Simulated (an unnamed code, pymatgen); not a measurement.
## Powder indexing, worked

The list is the powder pattern of one crystalline phase, taken with neutrons of λ = 1.909 Å. It contains Rb and Fe.

The pattern is calculated, not measured: kinematic powder neutron diffraction, constant wavelength, bound coherent scattering lengths of natural elements, Lorentz factor 1/(sin² θ cos θ), nuclear scattering alone (pymatgen; isotropic B of 0.41 Å² (Rb) and 0.38 Å² (Fe)). Listed are lines of intensity 1 or more between 0° and 120°.

```tsv
2θ (°)	I
25.855	2.0
36.888	100.0
53.158	25.9
60.032	1.8
66.458	72.4
78.508	28.7
84.311	1.4
90.055	49.2
101.605	15.0
113.662	87.0
```

Find the lattice, the cell and the symmetry.

Take 1/d² = (2 sin θ/λ)² for each line. The values are whole multiples N of one number, 0.054933 Å⁻², so the metric is cubic with N = h² + k² + l².

| 2θ (°) | 1/d² (Å⁻²) | N | hkl | a = d√N (Å) |
| --- | --- | --- | --- | --- |
| 25.855 | 0.05494 | 1 | 100 | 4.2665 |
| 36.888 | 0.10987 | 2 | 110 | 4.2666 |
| 53.158 | 0.21974 | 4 | 200 | 4.2666 |
| 60.032 | 0.27467 | 5 | 210 | 4.2666 |
| 66.458 | 0.32960 | 6 | 211 | 4.2666 |
| 78.508 | 0.43947 | 8 | 220 | 4.2666 |
| 84.311 | 0.49440 | 9 | 221, 300 | 4.2666 |
| 90.055 | 0.54933 | 10 | 310 | 4.2666 |
| 101.605 | 0.65920 | 12 | 222 | 4.2666 |
| 113.662 | 0.76906 | 14 | 321 | 4.2666 |

Cell: a = 4.2666 Å; volume 77.7 Å³.

In the true structure no condition holds for general hkl: the lattice is primitive. The space group sets no further condition on zones or rows. Absences alone leave P23, Pm-3, P432, P-43m and Pm-3m; intensities must choose among them.

The lines alone don't give the cell's content. In the model, 1 formula unit of RbFe fills the cell, 38.8 Å³ a site, density 3.02 g/cm³.

The pattern was computed from this structure, RbFe, Pm-3m (no. 221):

```
site  atom    x    y    z
  1a    Rb    0    0    0
  1b    Fe  1/2  1/2  1/2
```

A made-up structure: cell and coordinates come from a PBE relaxation of a made-up starting structure.

Wall times of the underlying runs (RbFe), all on 4 threads of Arm Neoverse V2, shared host:

| program | run | level | atoms | k-mesh | cutoff | wall time |
| --- | --- | --- | --- | --- | --- | --- |
| pymatgen | neutron powder pattern | – | – | – | – | 1.1 s |
| unnamed code | cell relaxation | PBE, spin-polarised | 2 | 6×6×6 | 420 eV | 4.3 s |

[Logs are printed without paths, hosts, clocks, repeated set-up lines and the standing remarks that a program may print on its own settings, such as how far it seeks lower states.]

[A formula made up here can match a known compound.]
